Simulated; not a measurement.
# AlAs wire along [111], 24 atoms a period, H-terminated: bands under strain

Wanted: the relaxed geometry and the bands of the AlAs wire along [111], 24 atoms a period, H-terminated.

Program: an electronic-structure code. Level of theory: DFT PBE, plane waves, PAW; relaxation of a wire's period, in the first sound run; inputs show where later runs differ. Results are calculated unless marked as measured.

## 1. The starting structure

The cell holds 48 atoms: 12 Al, 12 As and 24 H. Cell: a = 15.441 Å, b = 16.759 Å, c = 9.925 Å, α = 90.0°, β = 90.0°, γ = 90.0°. Vacuum lies along a and b. The structure's axis is c.

## 2. Relaxation of atoms and period

Band widths follow the bond lengths, so the wire is relaxed first. The atoms and the third cell vector are free; the box across stays fixed as vacuum. A Fermi-Dirac smearing is set since the result may be a metal. The pressure printed is a third of the stress's trace over the whole box, vacuum included; only the stress along the axis is relaxed.

Input file input.yaml:

```yaml
crystal:
  lattice:
    - [15.441, 0.0, 0.0]
    - [0.0, 16.759, 0.0]
    - [0.0, 0.0, 9.9246511274]
  atoms:
    - { symbol: Al, position: [0.303212203, 0.50057308, 0.0] }
    - { symbol: Al, position: [0.434412315, 0.709946793, 0.0] }
    - { symbol: As, position: [0.303212203, 0.50057308, 0.25] }
    - { symbol: As, position: [0.434412315, 0.291199367, 0.25] }
    - { symbol: As, position: [0.434412315, 0.709946793, 0.25] }
    - { symbol: As, position: [0.565612427, 0.50057308, 0.25] }
    - { symbol: H, position: [0.220192993, 0.684317206, 0.28060268] }
    - { symbol: H, position: [0.648631638, 0.684317206, 0.28060268] }
    - { symbol: H, position: [0.696812539, 0.342458542, 0.28060268] }
    - { symbol: H, position: [0.77983175, 0.474943493, 0.28060268] }
    - { symbol: H, position: [0.221250562, 0.456973999, 0.302058925] }
    - { symbol: H, position: [0.352450674, 0.247600286, 0.302058925] }
    - { symbol: H, position: [0.434412315, 0.797144956, 0.302058925] }
    - { symbol: H, position: [0.516373956, 0.247600286, 0.302058925] }
    - { symbol: Al, position: [0.303212203, 0.640155556, 0.333333333] }
    - { symbol: Al, position: [0.434412315, 0.430781843, 0.333333333] }
    - { symbol: Al, position: [0.565612427, 0.640155556, 0.333333333] }
    - { symbol: Al, position: [0.696812539, 0.430781843, 0.333333333] }
    - { symbol: As, position: [0.303212203, 0.640155556, 0.583333333] }
    - { symbol: As, position: [0.434412315, 0.430781843, 0.583333333] }
    - { symbol: As, position: [0.565612427, 0.640155556, 0.583333333] }
    - { symbol: As, position: [0.696812539, 0.430781843, 0.583333333] }
    - { symbol: H, position: [0.220192993, 0.405152255, 0.613936014] }
    - { symbol: H, position: [0.303212203, 0.272667304, 0.613936014] }
    - { symbol: H, position: [0.565612427, 0.272667304, 0.613936014] }
    - { symbol: H, position: [0.77983175, 0.614525968, 0.613936014] }
    - { symbol: H, position: [0.221250562, 0.596556474, 0.635392258] }
    - { symbol: H, position: [0.303212203, 0.727353719, 0.635392258] }
    - { symbol: H, position: [0.565612427, 0.727353719, 0.635392258] }
    - { symbol: H, position: [0.77877418, 0.387182761, 0.635392258] }
    - { symbol: Al, position: [0.303212203, 0.360990605, 0.666666667] }
    - { symbol: Al, position: [0.434412315, 0.570364318, 0.666666667] }
    - { symbol: Al, position: [0.565612427, 0.360990605, 0.666666667] }
    - { symbol: Al, position: [0.696812539, 0.570364318, 0.666666667] }
    - { symbol: As, position: [0.303212203, 0.360990605, 0.916666667] }
    - { symbol: As, position: [0.434412315, 0.570364318, 0.916666667] }
    - { symbol: As, position: [0.565612427, 0.360990605, 0.916666667] }
    - { symbol: As, position: [0.696812539, 0.570364318, 0.916666667] }
    - { symbol: H, position: [0.220192993, 0.544734731, 0.947269347] }
    - { symbol: H, position: [0.351393105, 0.754108444, 0.947269347] }
    - { symbol: H, position: [0.434412315, 0.202876067, 0.947269347] }
    - { symbol: H, position: [0.517431526, 0.754108444, 0.947269347] }
    - { symbol: H, position: [0.221250562, 0.317391523, 0.968725591] }
    - { symbol: H, position: [0.647574068, 0.317391523, 0.968725591] }
    - { symbol: H, position: [0.696812539, 0.657562481, 0.968725591] }
    - { symbol: H, position: [0.77877418, 0.526765236, 0.968725591] }
    - { symbol: Al, position: [0.434412315, 0.291199367, 0.0] }
    - { symbol: Al, position: [0.565612427, 0.50057308, 0.0] }
kpoints:
  mp_grid: { grid: [1, 1, 9] }
scf:
  occupations: { method: fermi_dirac, width: 0.05 }
hamiltonian:
  xc: pbe
relax:
  cell: { fix: [a, b, alpha, beta, gamma] }
  max_steps: 45
  f_tol: 0.03
```

Launch:

```console
$ dft run input.yaml --threads 4 --pin off --max-ram 16384MiB --backend cpu --events-out ev --progress --plain --runs-dir out
```

Numbers of over 12 decimals in the logs are rounded to 6 here.

What it wrote:

```text
Engine: dft, aarch64-unknown-linux-gnu
Pseudopotentials: kind: paw
Pseudopotential: Al, paw, valence charge 3, recommended cutoff 420 eV (normal), Al.paw
Pseudopotential: As, paw, valence charge 15, recommended cutoff 420 eV (normal), As.paw
Pseudopotential: H, paw, valence charge 1, recommended cutoff 420 eV (normal), H.paw
Functional definition: PBE
  parameter kappa = 0.804
  parameter beta = 0.066725
  exchange = pbe_x(kappa = kappa, mu = beta*pi^2/3)
  correlation = pbe_c(beta = beta)
Crystal: 48 atoms, lattice volume = 2568.259 Å³
Basis set: ecut = 420 eV, 50151 PW (Γ), exchange–correlation on 216×240×144 points (8 copies of the dense FFT grid, shifted against one another)
Bands: 168, of which v1, the nominal top of the filled ones, is band 120 counted from 1 (119 counted from 0)
Symmetry: 1 space group operations
Space group: P1 (ITA 1), of the structure as read, at distance tolerance 1.4e-4 Å
k-points: 5 of 9 (time reversal used)
Non-local potential: Al, projectors of the file, l = 0: 2, l = 1: 2, l = 2: 1
Non-local potential: As, projectors of the file, l = 0: 2, l = 1: 2, l = 2: 3, l = 3: 1
Non-local potential: H, projectors of the file, l = 0: 2, l = 1: 1
PAW form: soft (Blöchl's): semilocal exchange-correlation on the pseudo side does not see the compensation charge
PAW one-centre angular grid: Al, 110 points (default); XC on 64 Gauss nodes
PAW one-centre angular grid: As, 590 points (default); XC on 64 Gauss nodes
PAW one-centre angular grid: H, 110 points (default); XC on 64 Gauss nodes
Initial density: superposition of atomic densities (neutral atoms: chi_scale 0, normalization atom), corrected by the library's trained network
Initial wavefunctions: pseudopotential atomic-orbital guess
Functional: x = pbe(κ = 0.804, μ = 0.219515), c = pbe(β = 0.066725)
SCF iter   1: F=—  HF=-65106.000164 eV  |F-HF|=—  |Δ(HF+E_count)|=         —  Δρ=1.90e-3  dr2=2.39e-1  ethr=1.77e-3  ⟨swp⟩=7.0  Hψ=3870  notcnv=0  defer=39
preconditioner: auto → Resta (q_TF=auto, 1.838 Å⁻¹)  ε∞=1.8  [insulator: Δε(μ)=3.189 eV  Ē_g=8.980 eV  σ=0.050 eV  W_gap=1.00  n_scr=272 (ndim 8)  ℏωp=8.0 eV  f_vac=0.639  D(μ)=0.00/eV (n_scr^D=0)  ε∞_Penn≈1.8  vacuum switching on, ρ_ref=5.8e-3 e/Å³]
SCF iter   2: F=—  HF=-65105.953996 eV  |F-HF|=—  |Δ(HF+E_count)|=   4.62e-2  Δρ=6.41e-4  dr2=2.47e-2  ethr=9.98e-5  ⟨swp⟩=3.0  Hψ=1218  notcnv=0  defer=201
SCF iter   3: F=—  HF=-65105.960087 eV  |F-HF|=—  |Δ(HF+E_count)|=   6.09e-3  Δρ=3.04e-4  dr2=3.82e-3  ethr=1.03e-5  ⟨swp⟩=2.0  Hψ=879  notcnv=0  defer=201
SCF iter   4: F=—  HF=-65105.965313 eV  |F-HF|=—  |Δ(HF+E_count)|=   5.23e-3  Δρ=1.22e-4  dr2=4.46e-4  ethr=1.59e-6  ⟨swp⟩=2.0  Hψ=879  notcnv=0  defer=201
SCF iter   5: F=—  HF=-65105.966193 eV  |F-HF|=—  |Δ(HF+E_count)|=   8.80e-4  Δρ=2.46e-5  dr2=2.88e-5  ethr=1.86e-7  ⟨swp⟩=2.0  Hψ=939  notcnv=0  defer=201
SCF iter   6: F=—  HF=-65105.966940 eV  |F-HF|=—  |Δ(HF+E_count)|=   7.47e-4  Δρ=8.65e-6  dr2=2.04e-6  ethr=1.20e-8  ⟨swp⟩=2.0  Hψ=1440  notcnv=0  defer=201
SCF iter   7: F=—  HF=-65105.966944 eV  |F-HF|=—  |Δ(HF+E_count)|=   3.91e-6  Δρ=2.88e-6  dr2=2.37e-7  ethr=8.49e-10  ⟨swp⟩=2.0  Hψ=1239  notcnv=0  defer=201
SCF iter   8: F=-65105.966944 eV  HF=-65105.966944 eV  |F-HF|=1.23e-8  |Δ(HF+E_count)|=   7.45e-7  Δρ=7.13e-7  dr2=3.88e-8  ethr=4.17e-11  ⟨swp⟩=4.4  Hψ=2330  notcnv=0
SCF 1 converged in 8 iterations: F = -65105.966944 eV  dr2 = 3.88e-8
  greatest PAW one-centre occupation: 0.999 electrons in one spin orbital (limit 2), on the As atom at site 37 (counted from 0), in its partial waves of l = 2
relax step   1: F+E_penalty+E_count = -65105.96694448 eV  Δ(F+E_penalty+E_count) = +0.000e0 eV  max|allowed force component| = 7.356e-1 eV/Å  Δτ_max = 0.0000 Å  P = +0.043 GPa  Ω = 2568.259 Å³  fix = [a, b, alpha, beta, gamma]  reactions: a -0.098, b -0.095 GPa; alpha +0.000, beta +0.000, gamma -0.000 GPa/rad  (8 SCF iters, dr2 threshold 1.00e-7 eV, accepted)
Crystal: 48 atoms, lattice volume = 2579.539 Å³
Basis set: ecut = 420 eV, 50371 PW (Γ), exchange–correlation on 216×240×144 points (8 copies of the dense FFT grid, shifted against one another)
Initial density: handed on by an earlier stage of this run
Initial wavefunctions: those handed on with the density
iter 1 solved again at ethr=6.71e-4 eV; its pass at ethr=3.10e-3 eV (dr2=1.61e0 eV) is discarded
SCF iter   1: F=—  HF=-65107.610918 eV  |F-HF|=—  |Δ(HF+E_count)|=         —  Δρ=7.88e-3  dr2=1.62e0  ethr=6.71e-4  ⟨swp⟩=4.8  Hψ=4173  notcnv=0
preconditioner: auto → Resta (q_TF=auto, 1.837 Å⁻¹)  ε∞=1.8  [insulator: Δε(μ)=3.223 eV  Ē_g=9.031 eV  σ=0.050 eV  W_gap=1.00  n_scr=272 (ndim 8)  ℏωp=8.0 eV  f_vac=0.641  D(μ)=0.00/eV (n_scr^D=0)  ε∞_Penn≈1.8  vacuum switching on, ρ_ref=5.9e-3 e/Å³]
SCF iter   2: F=—  HF=-65107.228214 eV  |F-HF|=—  |Δ(HF+E_count)|=   3.83e-1  Δρ=3.65e-3  dr2=2.74e-1  ethr=6.71e-4  ⟨swp⟩=3.6  Hψ=1489  notcnv=0
SCF iter   3: F=—  HF=-65107.190862 eV  |F-HF|=—  |Δ(HF+E_count)|=   3.74e-2  Δρ=9.01e-4  dr2=5.00e-2  ethr=1.14e-4  ⟨swp⟩=4.2  Hψ=1555  notcnv=0
SCF iter   4: F=—  HF=-65107.181871 eV  |F-HF|=—  |Δ(HF+E_count)|=   8.99e-3  Δρ=2.66e-4  dr2=2.56e-3  ethr=2.08e-5  ⟨swp⟩=2.0  Hψ=1116  notcnv=0  defer=35
SCF iter   5: F=—  HF=-65107.182152 eV  |F-HF|=—  |Δ(HF+E_count)|=   2.81e-4  Δρ=6.76e-5  dr2=1.09e-4  ethr=1.07e-6  ⟨swp⟩=2.0  Hψ=1011  notcnv=0  defer=35
SCF iter   6: F=—  HF=-65107.182210 eV  |F-HF|=—  |Δ(HF+E_count)|=   5.71e-5  Δρ=1.59e-5  dr2=1.00e-5  ethr=4.54e-8  ⟨swp⟩=2.0  Hψ=1161  notcnv=0  defer=35
SCF iter   7: F=-65107.182209 eV  HF=-65107.182208 eV  |F-HF|=8.61e-7  |Δ(HF+E_count)|=   1.76e-6  Δρ=5.56e-6  dr2=7.11e-7  ethr=2.00e-9  ⟨swp⟩=4.0  Hψ=2360  notcnv=0
SCF 2 converged in 7 iterations: F = -65107.182209 eV  dr2 = 7.11e-7
relax step   2: F+E_penalty+E_count = -65107.18220865 eV  Δ(F+E_penalty+E_count) = -1.215e0 eV  max|allowed force component| = 3.235e-1 eV/Å  Δτ_max = 0.1933 Å  P = -0.066 GPa  Ω = 2579.539 Å³  energy of the carried Pulay correction = -1.716e-3 eV  fix = [a, b, alpha, beta, gamma]  reactions: a -0.057, b -0.054 GPa; alpha +0.001, beta -0.000, gamma +0.000 GPa/rad  (7 SCF iters, dr2 threshold 4.80e-6 eV, accepted)
Crystal: 48 atoms, lattice volume = 2578.645 Å³
Basis set: ecut = 420 eV, 50363 PW (Γ), exchange–correlation on 216×240×144 points (8 copies of the dense FFT grid, shifted against one another)
iter 1 solved again at ethr=3.47e-5 eV; its pass at ethr=3.10e-3 eV (dr2=8.33e-2 eV) is discarded
SCF iter   1: F=—  HF=-65107.289226 eV  |F-HF|=—  |Δ(HF+E_count)|=         —  Δρ=1.99e-3  dr2=8.57e-2  ethr=3.47e-5  ⟨swp⟩=2.8  Hψ=3716  notcnv=0
[...]
basis re-selected at this cell: Δ(F+E_penalty+E_count) = -3.124e-4 eV, ΔP = +0.000 GPa vs the last step (what re-selecting the basis moved, of the pressure what is left beyond the Pulay correction that the steps carried, after the strain that the cell walked since its last selection, with what the two solves' SCF thresholds leave and, on support functions, any second-order correction that the steps lacked; it is no m [...]
SCF converged after 6 iterations
Free energy (F): -65107.311274 eV
Harris-Foulkes:  -65107.311274 eV  (|F-HF|=2.11e-7)
Internal energy: -65107.311274 eV  (E = F + TS)
E sigma→0 (E₀):  -65107.311274 eV
Fermi energy:    -1.624556 eV
--- Per-component energies (eV) ---
  E_band       = -5350.786169
  E_kinetic    = 1815.557387
  E_local      = -87109.374717  (includes V_loc(G=0)·N_el)
  E_nonlocal   = -7878.267084
  E_hartree    = 43332.613812
  E_xc         = -1626.045437
  E_vxc        = -1553.326473  (∫ρ·V_xc dr)
  E_paw        = -27653.201189  (= ΣΔE_a)
  E_vpaw       = 2709.425076  (= ΣTr[D̂ρ^β])
  E_aug_tail   = -0.028237  (compensation charges beyond the density's cutoff)
  E_ewald      = 14011.434191
  E_smearing   = -0.000000  (= −TS)
  E_closure    = -0.000000  (closes the sum)
  Σ components = -65107.311274   (vs F -65107.311274, Δ=0.00e0)
--- Forces (eV/Å), atoms counted from 1 ---
  atom   1  Al     0.00857963     0.00599670    -0.01333013
  atom   2  Al     0.00563768    -0.00377905    -0.01157369
  atom   3  As     0.00181904     0.00018089    -0.00782409
  atom   4  As     0.00655189    -0.01475229    -0.00262034
  atom   5  As    -0.01001434    -0.01155311     0.00748338
  atom   6  As     0.02404711    -0.00159778     0.01001491
  atom   7  H     -0.00556723    -0.00213864     0.00716498
  atom   8  H      0.00703246     0.01460167     0.00051626
  atom   9  H     -0.00740492    -0.00760127     0.00763031
  atom  10  H      0.00128475    -0.00190118     0.00719235
  atom  11  H     -0.00263944     0.00219387    -0.00235859
  atom  12  H      0.00641495     0.00458024    -0.00347147
  atom  13  H     -0.00098284    -0.00504912    -0.00268249
  atom  14  H     -0.00436286    -0.00115590     0.00355310
  atom  15  Al     0.00462739     0.00447224    -0.00745736
  atom  16  Al    -0.00254477    -0.00877424     0.00682123
  atom  17  Al     0.00190972    -0.01007526    -0.01224155
  atom  18  Al    -0.00479536    -0.00356576    -0.01031557
  atom  19  As    -0.01572619     0.00154760    -0.00263309
  atom  20  As    -0.01322883    -0.02011148     0.00914664
  atom  21  As    -0.00070158    -0.00231353    -0.00856660
  atom  22  As    -0.00546112     0.01515716     0.00712366
  atom  23  H     -0.00315779     0.00952790     0.00753157
  atom  24  H     -0.00209927    -0.00008095     0.00732498
  atom  25  H      0.00862376    -0.01321353     0.00044665
  atom  26  H      0.00088798     0.00629382     0.00709094
  atom  27  H      0.00112699     0.00415131     0.00291091
  atom  28  H      0.00096425    -0.00776607    -0.00341291
  atom  29  H      0.00281083     0.00137284    -0.00287446
  atom  30  H     -0.00373463     0.00309308    -0.00289272
  atom  31  Al    -0.00105819     0.00602705    -0.01031936
  atom  32  Al    -0.00512872     0.00735009     0.00837519
  atom  33  Al    -0.00835759     0.00405407    -0.01259466
  atom  34  Al     0.00119345    -0.00750652    -0.00737000
  atom  35  As     0.01542568    -0.00259627     0.00720421
  atom  36  As    -0.01108099     0.02243995     0.00988922
  atom  37  As    -0.00137586     0.00165110    -0.00755144
  atom  38  As     0.00948075     0.01295228    -0.00243257
  atom  39  H     -0.01641440    -0.00093314     0.00072311
  atom  40  H      0.00071793     0.00236471     0.00743878
  atom  41  H      0.00495402    -0.00384567     0.00733063
  atom  42  H      0.00999040    -0.00210444     0.00808278
  atom  43  H      0.00463762     0.00146004    -0.00286153
  atom  44  H     -0.00043769    -0.00327860    -0.00298174
  atom  45  H      0.00312580    -0.00309989     0.00332262
  atom  46  H     -0.00723688     0.00331272    -0.00343597
  atom  47  Al    -0.00698774     0.00244996    -0.00760454
  atom  48  Al     0.00865209     0.00155901     0.00708876
  max |Σ_I F_I| component: 3.39e-6 eV/Å
--- Stress (GPa, compression-positive) ---
        0.003102      -0.000005       0.000046
       -0.000004       0.005419      -0.000442
        0.000049      -0.000443       0.007686
  P = ⅓ Tr σ = 0.0054 GPa (0.054 kbar)
--- Relaxed structure (6 steps of the walk, 6 accepted, 1 SCFs on fresh bases) ---
  F+E_penalty+E_count = -65107.31127385 eV   max|allowed force component| = 2.405e-2 eV/Å   (the final SCF, on the basis selected at the relaxed cell)
  cell:  # Å, volume = 2570.3235 Å³
    - [15.441, 0, 0]
    - [0, 16.759, 0]
    - [0, 0, 9.932630]
  atoms:
    - { symbol: Al, position: [0.295923, 0.499906, -0.00224966] }
    - { symbol: Al, position: [0.434907, 0.717692, -0.010826] }
    - { symbol: As, position: [0.309489, 0.505429, 0.249757] }
    - { symbol: As, position: [0.435187, 0.301872, 0.245133] }
    - { symbol: As, position: [0.431917, 0.705227, 0.243023] }
    - { symbol: As, position: [0.569177, 0.504018, 0.259726] }
    - { symbol: H, position: [0.207297, 0.690335, 0.287514] }
    - { symbol: H, position: [0.651998, 0.694425, 0.282594] }
    - { symbol: H, position: [0.687434, 0.335829, 0.277802] }
    - { symbol: H, position: [0.786035, 0.474873, 0.268908] }
    - { symbol: H, position: [0.231690, 0.462392, 0.309402] }
    - { symbol: H, position: [0.361523, 0.255870, 0.310075] }
    - { symbol: H, position: [0.430876, 0.790210, 0.297239] }
    - { symbol: H, position: [0.509418, 0.254422, 0.304934] }
    - { symbol: Al, position: [0.294982, 0.646548, 0.326715] }
    - { symbol: Al, position: [0.438909, 0.438897, 0.347450] }
    - { symbol: Al, position: [0.568687, 0.646329, 0.331076] }
    - { symbol: Al, position: [0.703729, 0.426462, 0.322580] }
    - { symbol: As, position: [0.312770, 0.634378, 0.578378] }
    - { symbol: As, position: [0.435762, 0.426252, 0.593061] }
    - { symbol: As, position: [0.566887, 0.632731, 0.583106] }
    - { symbol: As, position: [0.693571, 0.435205, 0.576420] }
    - { symbol: H, position: [0.218516, 0.415404, 0.611154] }
    - { symbol: H, position: [0.300475, 0.267454, 0.602515] }
    - { symbol: H, position: [0.573408, 0.264990, 0.615857] }
    - { symbol: H, position: [0.791793, 0.621920, 0.620920] }
    - { symbol: H, position: [0.230967, 0.598996, 0.638092] }
    - { symbol: H, position: [0.306498, 0.716155, 0.643333] }
    - { symbol: H, position: [0.565337, 0.716319, 0.642769] }
    - { symbol: H, position: [0.773961, 0.393546, 0.630685] }
    - { symbol: Al, position: [0.295792, 0.357367, 0.655988] }
    - { symbol: Al, position: [0.439589, 0.562772, 0.680771] }
    - { symbol: Al, position: [0.569786, 0.355521, 0.664359] }
    - { symbol: Al, position: [0.706791, 0.573834, 0.660103] }
    - { symbol: As, position: [0.309031, 0.361265, 0.909841] }
    - { symbol: As, position: [0.429370, 0.571499, 0.926397] }
    - { symbol: As, position: [0.557997, 0.363684, 0.916399] }
    - { symbol: As, position: [0.686486, 0.565692, 0.911749] }
    - { symbol: H, position: [0.208965, 0.542099, 0.949040] }
    - { symbol: H, position: [0.348110, 0.758931, 0.935614] }
    - { symbol: H, position: [0.435508, 0.189574, 0.954543] }
    - { symbol: H, position: [0.528219, 0.749910, 0.944161] }
    - { symbol: H, position: [0.229727, 0.317875, 0.964114] }
    - { symbol: H, position: [0.637385, 0.323136, 0.975952] }
    - { symbol: H, position: [0.694031, 0.648663, 0.971445] }
    - { symbol: H, position: [0.766530, 0.529880, 0.976701] }
    - { symbol: Al, position: [0.432753, 0.281481, -0.00647946] }
    - { symbol: Al, position: [0.555799, 0.500238, 0.014098] }
```

Elapsed: 6.8 min, on 4 threads of Arm Neoverse V1, shared host; peak memory 7.2 GiB; 27 min of CPU time.

The steps of the relaxation:

```csv
step,energy less that of the first step (eV),largest force component (eV/Å),pressure (GPa),volume (Å³)
1,0.0000,0.7356,0.04,2568.26
2,-1.2153,0.3235,-0.07,2579.54
3,-1.3045,0.0806,-0.02,2578.64
4,-1.3217,0.2031,0.04,2572.67
5,-1.3328,0.0811,0.04,2557.61
6,-1.3440,0.0240,0.00,2570.32
7*,-1.3443,0.0240,0.01,2570.32
```

Relaxation steps marked * repeat the geometry before them on a plane-wave basis chosen anew for their cell, so energy and pressure can jump there.

```
cell as run  before  after  change
      c (Å)   9.925  9.933  +0.1 %
```

The atoms that moved most (Å, along periodic axes as changes of fractional coordinates times the final cell, across vacuum about the mean position):

| atom | dx | dy | dz | length |
| --- | --- | --- | --- | --- |
| H41 | 0.017 | -0.223 | 0.072 | 0.235 |
| H7 | -0.199 | 0.101 | 0.069 | 0.234 |
| H26 | 0.185 | 0.124 | 0.069 | 0.233 |
| H12 | 0.140 | 0.139 | 0.080 | 0.213 |
| H46 | -0.189 | 0.052 | 0.079 | 0.212 |
| H28 | 0.051 | -0.188 | 0.079 | 0.210 |
| Al16 | 0.069 | 0.136 | 0.140 | 0.207 |
| Al48 | -0.152 | -0.006 | 0.140 | 0.206 |

This step gave:

```
cell length along the wire : 9.933 Å
```

The cell's length comes to 9.933 Å with spin left out.

(Part 1 of 3 ends here.)

[Logs are printed without paths, hosts, clocks, repeated set-up lines and the standing remarks that a program may print on its own settings, such as how far it seeks lower states.]

[Hosts, paths, dates, database ids (printed as entryN), source tags and the programs' standing remarks are cut or masked in the printed files.]
